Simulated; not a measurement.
# linear K chain: one chain at several levels of theory, part 2 of 4

Aim: how far do the period, the moment and the conductance of the linear K chain depend on the functional, the datasets and spin-orbit coupling, and at what cost?

DFT PBE, plane waves, PAW; relaxation of a chain's period (the session's first sound run).

So far. Step 2 (The relaxed wire, level PBE, cutoff 420 eV): The cell's length comes to 4.282 Å with no moment. That is +13 % against the start, more than a small adjustment.

**3. Bands of the perfect wire, level PBE, k-mesh 1×1×19**

This step: DFT PBE, plane waves, PAW; channels and complex bands of a perfect chain.

At the relaxed period the Bloch states of the perfect chain are found at each energy: those that move forward count the open channels, and those that decay describe how a disturbance dies away inside the wire itself. An energy step of 0.035 eV is under the 0.039 eV that the program asks for its thermal average at 300 K.

Contents of input.yaml:

```yaml
crystal:
  lattice:
    - [7.5, 0.0, 0.0]
    - [0.0, 7.5, 0.0]
    - [0.0, 0.0, 4.2819328202]
  atoms:
    - { symbol: K, position: [0.5, 0.5, 0.0] }
kpoints:
  mp_grid: { grid: [1, 1, 19] }
  band_path: { path: ["Γ", Z], npoints: 60 }
scf:
  occupations: { method: fermi_dirac, width: 0.05 }
hamiltonian:
  xc: pbe
output:
  transmission:
    e_range: [-2, 2]
    de: 0.035
    kmesh: [1, 1]
    reduced_basis: true
    leads: [[0, 0]]
  dos: { projected: true, e_range: [-6, 4] }
  write_potential: true
  write_density: true
  volumetric_format: npy
  elf: true
```

Run with:

```bash
dft run input.yaml --threads 4 --pin off --max-ram 8192MiB --backend cpu --events-out ev --progress --plain --runs-dir out
```

Numbers of over 12 decimals in the logs are rounded to 6 here.

What it wrote:

```text
[...]
Crystal: 1 atoms, lattice volume = 240.859 Å³
Basis set: ecut = 420 eV, 4679 PW (Γ)
Bands: 9, of which v1, the nominal top of the filled ones, is band 5 counted from 1 (4 counted from 0)
Symmetry: 16 space group operations
[...]
k-points: 10 of 19
[...]
SCF iter   1: F=—  HF=-1537.565325 eV  |F-HF|=—  |Δ(HF+E_count)|=         —  Δρ=1.42e-3  dr2=3.69e-2  ethr=1.77e-3  ⟨swp⟩=5.7  Hψ=710  notcnv=0
[...]
SCF iter   6: F=-1537.571788 eV  HF=-1537.571788 eV  |F-HF|=1.55e-7  |Δ(HF+E_count)|=   1.62e-6  Δρ=3.13e-6  dr2=5.56e-8  ethr=1.11e-9  ⟨swp⟩=4.6  Hψ=407  notcnv=0
SCF 1 converged in 6 iterations: F = -1537.571788 eV  dr2 = 5.56e-8
[...]
NSCF: frozen V_eff on 61 k-points
transmission: 6 of 36 steps passed
transmission: 12 of 36 steps passed
[...]
transmission: 36 of 36 steps passed
SCF converged after 6 iterations
Free energy (F): -1537.571788 eV
[...]
Internal energy: -1537.564092 eV  (E = F + TS)
E sigma→0 (E₀):  -1537.567940 eV
Entropy (-TS):   -0.007696 eV (-7.696 meV/atom)
Fermi energy:    -1.457017 eV
[...]
--- Band table (eV; the first three rows and the last of 10) ---
[...]
--- Transmission ---
  basis      : 497 plane waves across, 6 finite elements along
  points     : 1, standing for a mesh of 1 x 1
  filling    : by the input's occupations and mesh, since the crystals that have channels conduct as metals do. If one of these is a semiconductor, that mesh has misplaced its level
  energies   : 115 from -2.000000 to 1.990000 eV about the Fermi level, 0.035000 eV apart; the leads are filled to 0.000000 eV, and channels, transmission and decay are at -0.005000 eV
  crystal 0  : K1, at the sites [0, 0], period 4.2819 Å: whole cells are its period
    offset         : up to 0.0000 Å between an atom of the period and one for which it stands
    filled         : 12.2 meV over the level at which it is neutral
    channels       : 1.000000e0 a spin
    conductance    : 1.3774e14 S/m² at 300 K; may be off by some 0.0 % by where its bands' edges are placed, 0.0 % from the distance to neutral
```

Run time: 14 s. Hardware: 4 threads of Arm Neoverse V2, shared host; peak memory 0.42 GiB.

This step gave:

* energy at zero smearing: -1537.5679 eV
* channels at the energy nearest the Fermi level, one spin: 1
* conductance of the lead as this run defines it: 1.0000 G₀
* band gap: 0 eV

Table of open channels of the lead, one spin by energy, zero at the Fermi level:

energy (eV), open channels of the lead, one spin and a bar:
```
   -0.600       0.00 
   -0.495       1.00 ##############################
   -0.390       1.00 ##############################
   -0.285       1.00 ##############################
   -0.215       1.00 ##############################
   -0.110       1.00 ##############################
   -0.005       1.00 ##############################
    0.100       1.00 ##############################
    0.205       1.00 ##############################
    0.310       1.00 ##############################
    0.415       1.00 ##############################
    0.485       1.00 ##############################
    0.590       1.00 ##############################
    0.695       1.00 ##############################
    0.800       1.00 ##############################
    0.905       1.00 ##############################
    1.010       1.00 ##############################
    1.115       1.00 ##############################
    1.185       1.00 ##############################
    1.290       1.00 ##############################
    1.395       1.00 ##############################
    1.500       0.00 
    1.605       0.00 
    1.710       1.00 ##############################
    1.815       1.00 ##############################
    1.885       1.00 ##############################
```

The slowest values at each energy, most degenerate partners merged, listed up to 1.5 1/Å. Table of Im kz of the slowest decaying states by energy, zero at the Fermi level:

| energy (eV) | decay 1 (Å⁻¹) | decay 2 (Å⁻¹) | decay 3 (Å⁻¹) | decay 4 (Å⁻¹) |
| --- | --- | --- | --- | --- |
| -2.000 | 0.536 | 0.909 | 1.08 | 1.17 |
| -1.790 | 0.498 | 0.884 | 1.05 | 1.15 |
| -1.615 | 0.462 | 0.864 | 1.03 | 1.13 |
| -1.405 | 0.414 | 0.839 | 1.00 | 1.10 |
| -1.195 | 0.359 | 0.814 | 0.976 | 1.07 |
| -0.985 | 0.290 | 0.788 | 0.947 | 1.04 |
| -0.810 | 0.216 | 0.767 | 0.922 | 1.02 |
| -0.600 | 0.0177 | 0.740 | 0.891 | 0.986 |
| -0.390 | 0.712 | 0.859 | 0.954 | 1.05 |
| -0.215 | 0.688 | 0.831 | 0.926 | 1.03 |
| -0.005 | 0.659 | 0.797 | 0.891 | 1.01 |
| 0.205 | 0.628 | 0.760 | 0.854 | 0.992 |
| 0.415 | 0.596 | 0.722 | 0.815 | 0.972 |
| 0.590 | 0.568 | 0.689 | 0.781 | 0.954 |
| 0.800 | 0.532 | 0.646 | 0.737 | 0.933 |
| 1.010 | 0.493 | 0.601 | 0.689 | 0.902 |
| 1.185 | 0.458 | 0.560 | 0.646 | 0.874 |
| 1.395 | 0.411 | 0.506 | 0.588 | 0.839 |
| 1.605 | 0.0161 | 0.358 | 0.445 | 0.521 |
| 1.815 | 0.293 | 0.375 | 0.441 | 0.764 |

Electronic bands along the path, in eV, zero at the Fermi level:

| point | band 5 | band 6 | band 7 | band 8 | band 9 |
| --- | --- | --- | --- | --- | --- |
| Γ | -0.60 | 2.23 | 2.28 | 2.28 | 2.32 |
| halfway | -0.01 | 2.54 | 2.54 | 2.75 | 2.79 |
| Z | 1.48 | 1.66 | 2.88 | 2.88 | 3.78 |

The electronic bands as a text plot (rows in eV, shown from -0.6 to 2.3 only):

```
    2.3 |***********                                  **
    2.1 |                                               **
    2.0 |                                                 **
    1.9 |                                                   **
    1.8 |                                                     **
    1.7 |                                                       *
    1.5 |
    1.4 |                                                     ***
    1.3 |                                                   **
    1.2 |                                                 **
    1.0 |                                               **
    0.9 |                                             **
    0.8 |                                           **
    0.7 |                                         **
    0.6 |                                       **
    0.4 |                                     **
    0.3 |                                  ***
    0.2 |                               ***
    0.1 |                            ***
   -0.1 |                          **
   -0.2 |                      ****
   -0.3 |                  ****
   -0.4 |             *****
   -0.5 |*************
         Γ                                                      Z
```

ELF in the ca plane at fractional y = 0.500, with atoms of K within 0.2 Å of it. It is the smooth field of the valence electrons, not physical close to the nuclei.

Values, 24 rows by 14 columns, each cell a mean:
```
0.81 0.82 0.82 0.83 0.84 0.84 0.85 0.85 0.84 0.84 0.84 0.83 0.82 0.82
0.80 0.80 0.82 0.83 0.85 0.86 0.86 0.86 0.86 0.85 0.84 0.83 0.81 0.80
0.71 0.72 0.77 0.81 0.85 0.87 0.88 0.89 0.88 0.86 0.84 0.80 0.75 0.72
0.43 0.47 0.57 0.69 0.80 0.87 0.90 0.91 0.89 0.85 0.77 0.65 0.53 0.45
0.14 0.17 0.26 0.44 0.66 0.83 0.90 0.91 0.88 0.77 0.58 0.37 0.22 0.16
0.04 0.04 0.07 0.15 0.36 0.68 0.85 0.89 0.81 0.56 0.27 0.11 0.05 0.04
0.05 0.04 0.04 0.05 0.14 0.45 0.76 0.84 0.67 0.30 0.10 0.04 0.04 0.04
0.29 0.22 0.11 0.05 0.06 0.22 0.57 0.73 0.45 0.12 0.05 0.06 0.15 0.25
0.70 0.63 0.41 0.16 0.06 0.12 0.39 0.58 0.28 0.07 0.08 0.23 0.51 0.67
0.87 0.85 0.74 0.40 0.10 0.08 0.26 0.43 0.18 0.06 0.18 0.54 0.80 0.86
0.79 0.85 0.85 0.62 0.20 0.07 0.20 0.34 0.13 0.08 0.33 0.74 0.87 0.83
0.60 0.78 0.87 0.69 0.25 0.07 0.17 0.31 0.12 0.09 0.41 0.80 0.86 0.72
0.72 0.83 0.86 0.65 0.22 0.07 0.18 0.32 0.13 0.08 0.37 0.77 0.87 0.79
0.86 0.87 0.80 0.50 0.14 0.07 0.23 0.39 0.16 0.07 0.24 0.64 0.84 0.87
0.81 0.75 0.55 0.23 0.07 0.10 0.33 0.52 0.24 0.06 0.10 0.34 0.65 0.78
0.44 0.36 0.19 0.07 0.05 0.18 0.50 0.68 0.39 0.10 0.05 0.10 0.26 0.40
0.10 0.08 0.04 0.04 0.09 0.34 0.69 0.80 0.59 0.21 0.07 0.04 0.06 0.08
0.03 0.03 0.05 0.10 0.27 0.61 0.83 0.88 0.78 0.47 0.20 0.07 0.04 0.03
0.08 0.09 0.16 0.30 0.54 0.78 0.89 0.91 0.86 0.70 0.45 0.24 0.12 0.08
0.32 0.36 0.47 0.62 0.77 0.87 0.90 0.91 0.89 0.84 0.72 0.57 0.42 0.34
0.62 0.65 0.71 0.78 0.84 0.87 0.89 0.90 0.89 0.86 0.82 0.76 0.69 0.64
0.78 0.79 0.81 0.83 0.85 0.86 0.87 0.87 0.87 0.86 0.84 0.82 0.80 0.78
0.81 0.82 0.82 0.83 0.84 0.85 0.85 0.85 0.85 0.85 0.84 0.83 0.82 0.81
0.82 0.82 0.82 0.83 0.83 0.84 0.84 0.84 0.84 0.84 0.83 0.83 0.82 0.82
```
Columns run along c (4.3 Å), rows up along a (7.5 Å). Atoms in or near the plane, at fractional coordinates: K at (0.00, 0.50).

Valence density in the ca plane at fractional y = 0.500, with atoms of K within 0.2 Å of it. It is the smooth field of the valence electrons, not physical close to the nuclei.

Ten steps, logarithmic in the rise over the least value, from '_' (0.0 e/Å³) to '@' (4.2 e/Å³), each cell a mean:
```
____________________________
____________________________
____________________________
____________________________
____________________________
____________________________
____________________________
::::..________________....::
++==--::..__________..::==++
%%##++--..________..::==**##
@@@@##++::..______..--**%%@@
@@@@%%++::..____....--**@@@@
@@@@##++::..______..--**%%@@
@@%%**==::..______..::++##%%
**++==::..__________..--++**
----::..______________..::--
....______________________..
____________________________
____________________________
____________________________
____________________________
____________________________
____________________________
____________________________
```
Columns run along c (4.3 Å), rows up along a (7.5 Å). Atoms in or near the plane, at fractional coordinates: K at (0.00, 0.50).

Electrostatic potential energy in the ca plane at fractional y = 0.500, with atoms of K within 0.2 Å of it. With pseudopotentials it is smooth inside the atoms' cores, unlike the true potential.

Values in eV, 24 rows by 14 columns, each cell a mean:
```
  1   1   1   2   2   2   2   2   2   2   2   2   1   1
  1   1   1   1   2   2   2   2   2   2   1   1   1   1
  1   1   1   1   1   1   1   1   1   1   1   1   1   1
  1   1   1   1   1   1   1   1   1   1   1   1   1   1
  0   0   1   1   1   1   1   1   1   1   1   1   1   0
  0   0   0   0   0   1   1   1   1   1   0   0   0   0
 -2  -2  -1  -1   0   0   1   1   1   0   0  -1  -1  -2
 -4  -4  -3  -2  -1   0   0   0   0   0  -1  -2  -3  -4
-12 -10  -6  -3  -2  -1   0   0   0  -1  -2  -4  -7 -11
-32 -26 -13  -6  -3  -1  -1   0  -1  -2  -4  -8 -18 -29
-41 -39 -26 -10  -4  -2  -1  -1  -1  -2  -6 -14 -33 -40
-41 -41 -33 -13  -5  -2  -1  -1  -1  -3  -7 -19 -39 -41
-41 -41 -29 -11  -4  -2  -1  -1  -1  -3  -6 -16 -36 -41
-38 -33 -18  -8  -3  -1  -1   0  -1  -2  -4 -10 -25 -36
-18 -14  -8  -4  -2  -1   0   0   0  -1  -3  -5 -10 -16
 -6  -5  -4  -2  -1   0   0   0   0  -1  -1  -3  -4  -6
 -3  -2  -2  -1   0   0   0   1   0   0  -1  -1  -2  -2
 -1  -1   0   0   0   1   1   1   1   1   0   0   0  -1
  0   0   0   1   1   1   1   1   1   1   1   0   0   0
  1   1   1   1   1   1   1   1   1   1   1   1   1   1
  1   1   1   1   1   1   1   1   1   1   1   1   1   1
  1   1   1   1   1   2   2   2   2   1   1   1   1   1
  1   1   1   2   2   2   2   2   2   2   2   1   1   1
  1   1   2   2   2   2   2   2   2   2   2   2   2   1
```
Columns run along c (4.3 Å; values clipped at the 3rd and 97th percentile), rows up along a (7.5 Å). Atoms in or near the plane, at fractional coordinates: K at (0.00, 0.50).

By hand: the program gives 1.3774 × 10^14 S/m² over the cell's cross-section of 56.25 Å² = 5.625 × 10^-19 m², so one cell conducts 7.748 × 10^-5 S. Divided by G0 = 2e²/h = 7.748 × 10^-5 S this is 1.000 G0, a resistance of 12.9 kΩ.

At the computed energy nearest the Fermi level there are 1 channel a spin, and the thermal average gives 1.000 G₀.

**4. Relaxation of atoms and period**

This step: DFT RPBE, plane waves, PAW; relaxation of a chain's period.

The relaxation is repeated under another functional. RPBE strengthens the exchange enhancement and tends to longer, weaker bonds than PBE.

Contents of input.yaml:

```yaml
crystal:
  lattice:
    - [7.5, 0.0, 0.0]
    - [0.0, 7.5, 0.0]
    - [0.0, 0.0, 3.7758]
  atoms:
    - { symbol: K, position: [0.5, 0.5, 0.0], spin: 0.5 }
magnetization:
  spin_polarized: true
kpoints:
  mp_grid: { grid: [1, 1, 22] }
scf:
  occupations: { method: fermi_dirac, width: 0.05 }
hamiltonian:
  xc: rpbe
relax:
  cell: { fix: [a, b, alpha, beta, gamma] }
  max_steps: 60
```

What it wrote:

```text
[...]
Crystal: 1 atoms, lattice volume = 212.389 Å³
Basis set: ecut = 420 eV, 4149 PW (Γ), exchange–correlation on 108×108×54 points (8 copies of the dense FFT grid, shifted against one another)
Bands: 9, of which v1, the nominal top of the filled ones, is band 5 counted from 1 (4 counted from 0)
Symmetry: 16 space group operations
[...]
-0.456623       0.000000       0.000000
        0.000000      -0.456623       0.000000
        0.000000       0.000000       0.014987
  P = ⅓ Tr σ = -0.2994 GPa (-2.994 kbar)
--- Relaxed structure (6 steps of the walk, 6 accepted, 1 SCFs on fresh bases) ---
[...]
cell:  # Å, volume = 247.5867 Å³
    - [7.5, 0.0, 0.0]
    - [0.0, 7.5, 0.0]
    - [0.0, 0.0, 4.401541]
  atoms:
    - { symbol: K, position: [0.5, 0.5, 0.0] }
[key lines of the parts left out:]
SCF converged after 6 iterations
Magnetization: -0.0000 μB (4.5000 up, 4.5000 down)
Free energy (F): -1541.927426 eV
Fermi energy:    -1.409384 eV
```

Run time: 11 s. Hardware: 4 threads; peak memory 0.42 GiB; 29 s of CPU time.

Step by step:

| step | energy less that of the first step (eV) | largest force component (eV/Å) | pressure (GPa) | volume (Å³) |
| --- | --- | --- | --- | --- |
| 1 | 0.0000 | 0.0000 | -0.10 | 212.39 |
| 2 | -0.0120 | 0.0000 | -0.12 | 214.95 |
| 3 | -0.0479 | 0.0000 | -0.20 | 225.31 |
| 4 | -0.0677 | 0.0000 | -0.25 | 235.66 |
| 5 | -0.0747 | 0.0000 | -0.29 | 244.98 |
| 6 | -0.0751 | 0.0000 | -0.30 | 247.59 |
| 7* | -0.0755 | 0.0000 | -0.30 | 247.59 |

Relaxation steps marked * repeat the geometry before them on a plane-wave basis chosen anew for their cell, so energy and pressure can jump there.

| cell as run | before | after | change |
| --- | --- | --- | --- |
| c (Å) | 3.776 | 4.402 | +16.6 % |

Final coordinates:

```xyz
1
Lattice="7.5000 0.0000 0.0000 0.0000 7.5000 0.0000 0.0000 0.0000 4.4015" Properties=species:S:1:pos:R:3
K     3.7500    3.7500    0.0000
```

The cell's length comes to 4.402 Å, +2.8 % against the first run, with no moment. That is +17 % against the start, more than a small adjustment.

The cell grew by 16.6 % in its periodic edges.

**5. The wire at its relaxed period, level RPBE, k-mesh 1×1×19**

This step: DFT RPBE, plane waves, PAW; channels and complex bands of a perfect chain.

The channels are counted again under RPBE, at the period that it gave.

Contents of input.yaml:

```yaml
crystal:
  lattice:
    - [7.5, 0.0, 0.0]
    - [0.0, 7.5, 0.0]
    - [0.0, 0.0, 4.4015410382]
  atoms:
    - { symbol: K, position: [0.5, 0.5, 0.0] }
kpoints:
  mp_grid: { grid: [1, 1, 19] }
  band_path: { path: ["Γ", Z], npoints: 60 }
scf:
  occupations: { method: fermi_dirac, width: 0.05 }
hamiltonian:
  xc: rpbe
output:
  transmission:
    e_range: [-2, 2]
    de: 0.035
    kmesh: [1, 1]
    reduced_basis: true
    leads: [[0, 0]]
  dos: { projected: true, e_range: [-6, 4] }
```

What it wrote:

```text
[...]
Crystal: 1 atoms, lattice volume = 247.587 Å³
Basis set: ecut = 420 eV, 4879 PW (Γ)
Bands: 9, of which v1, the nominal top of the filled ones, is band 5 counted from 1 (4 counted from 0)
Symmetry: 16 space group operations
[...]
k-points: 10 of 19
[...]
Fermi energy:    -1.403482 eV
[...]
--- Band table (eV; the first three rows and the last of 10) ---
[...]
--- Transmission ---
  basis      : 497 plane waves across, 6 finite elements along
  points     : 1, standing for a mesh of 1 x 1
[...]
crystal 0  : K1, at the sites [0, 0], period 4.4015 Å: whole cells are its period
[...]
filled         : 10.1 meV over the level at which it is neutral
    channels       : 1.000000e0 a spin
[...]
[key lines of the parts left out:]
SCF converged after 6 iterations
Free energy (F): -1541.927211 eV
```

It took 14 s on 4 threads; peak memory 0.43 GiB.

The open channels of the lead, one spin by energy, zero at the Fermi level:

| energy (eV) | open channels of the lead, one spin |
| --- | --- |
| -0.600 | 0 |
| -0.495 | 1 |
| -0.390 | 1 |
| -0.285 | 1 |
| -0.215 | 1 |
| -0.110 | 1 |
| -0.005 | 1 |
| 0.100 | 1 |
| 0.205 | 1 |
| 0.310 | 1 |
| 0.415 | 1 |
| 0.485 | 1 |
| 0.590 | 1 |
| 0.695 | 1 |
| 0.800 | 1 |
| 0.905 | 1 |
| 1.010 | 1 |
| 1.115 | 1 |
| 1.185 | 1 |
| 1.290 | 1 |
| 1.395 | 0 |
| 1.500 | 0 |
| 1.605 | 1 |
| 1.710 | 1 |
| 1.815 | 1 |
| 1.885 | 1 |

At the computed energy nearest the Fermi level there are 1 channel a spin, and the thermal average gives 1.000 G₀.

**6. Relaxing the period**

This step: DFT LDA, plane waves, PAW; relaxation of a chain's period.

The relaxation is repeated under another functional. LDA has no gradient terms and tends to overbind, so it marks the short end of the likely bond lengths.

Contents of input.yaml:

```yaml
crystal:
  lattice:
    - [7.5, 0.0, 0.0]
    - [0.0, 7.5, 0.0]
    - [0.0, 0.0, 3.7758]
  atoms:
    - { symbol: K, position: [0.5, 0.5, 0.0], spin: 0.5 }
magnetization:
  spin_polarized: true
kpoints:
  mp_grid: { grid: [1, 1, 22] }
scf:
  occupations: { method: fermi_dirac, width: 0.05 }
hamiltonian:
  xc: lda
relax:
  cell: { fix: [a, b, alpha, beta, gamma] }
  max_steps: 60
```

What it wrote:

```text
[...]
Crystal: 1 atoms, lattice volume = 212.389 Å³
Basis set: ecut = 420 eV, 4149 PW (Γ)
Bands: 9, of which v1, the nominal top of the filled ones, is band 5 counted from 1 (4 counted from 0)
Symmetry: 16 space group operations
[...]
k-points: 12 of 22
[...]
Starting moments: Σ|m| = 0.5 μB on 1 of 1 site
[...]
-0.492522       0.000000       0.000000
        0.000000      -0.492522       0.000000
        0.000000       0.000000       0.005143
  P = ⅓ Tr σ = -0.3266 GPa (-3.266 kbar)
--- Relaxed structure (5 steps of the walk, 5 accepted, 1 SCFs on fresh bases) ---
[...]
cell:  # Å, volume = 229.5994 Å³
    - [7.5, 0.0, 0.0]
    - [0.0, 7.5, 0.0]
    - [0.0, 0.0, 4.081766]
  atoms:
    - { symbol: K, position: [0.5, 0.5, 0.0] }
[key lines of the parts left out:]
SCF converged after 5 iterations
Magnetization: -0.0000 μB (4.5000 up, 4.5000 down)
Free energy (F): -1495.959950 eV
Fermi energy:    -1.528221 eV
```

The job ended after 8.2 s (4 threads; peak memory 0.37 GiB).

Step by step:

| step | energy less that of the first step (eV) | largest force component (eV/Å) | pressure (GPa) | volume (Å³) |
| --- | --- | --- | --- | --- |
| 1 | 0.0000 | 0.0000 | -0.23 | 212.39 |
| 2 | -0.0030 | 0.0000 | -0.23 | 213.67 |
| 3 | -0.0176 | 0.0000 | -0.30 | 224.02 |
| 4 | -0.0194 | 0.0000 | -0.32 | 228.55 |
| 5 | -0.0194 | 0.0000 | -0.33 | 229.60 |
| 6* | -0.0196 | 0.0000 | -0.33 | 229.60 |

Relaxation steps marked * repeat the geometry before them on a plane-wave basis chosen anew for their cell, so energy and pressure can jump there.

| cell as run | before | after | change |
| --- | --- | --- | --- |
| c (Å) | 3.776 | 4.082 | +8.1 % |

The relaxed structure:

```
K
1.0
     7.50000    0.00000    0.00000
     0.00000    7.50000    0.00000
     0.00000    0.00000    4.08177
K
1
Direct
  0.50000 0.50000 0.00000
```

The cell's length comes to 4.082 Å, -4.7 % against the first run, with no moment.

The cell grew by 8.1 % in its periodic edges.

(Continued in part 3 of 4.)

[Logs are printed without paths, hosts, clocks, repeated set-up lines and the standing remarks that a program may print on its own settings, such as how far it seeks lower states.]

[Hosts, paths, dates, database ids (printed as entryN), source tags and the programs' standing remarks are cut or masked in the printed files.]
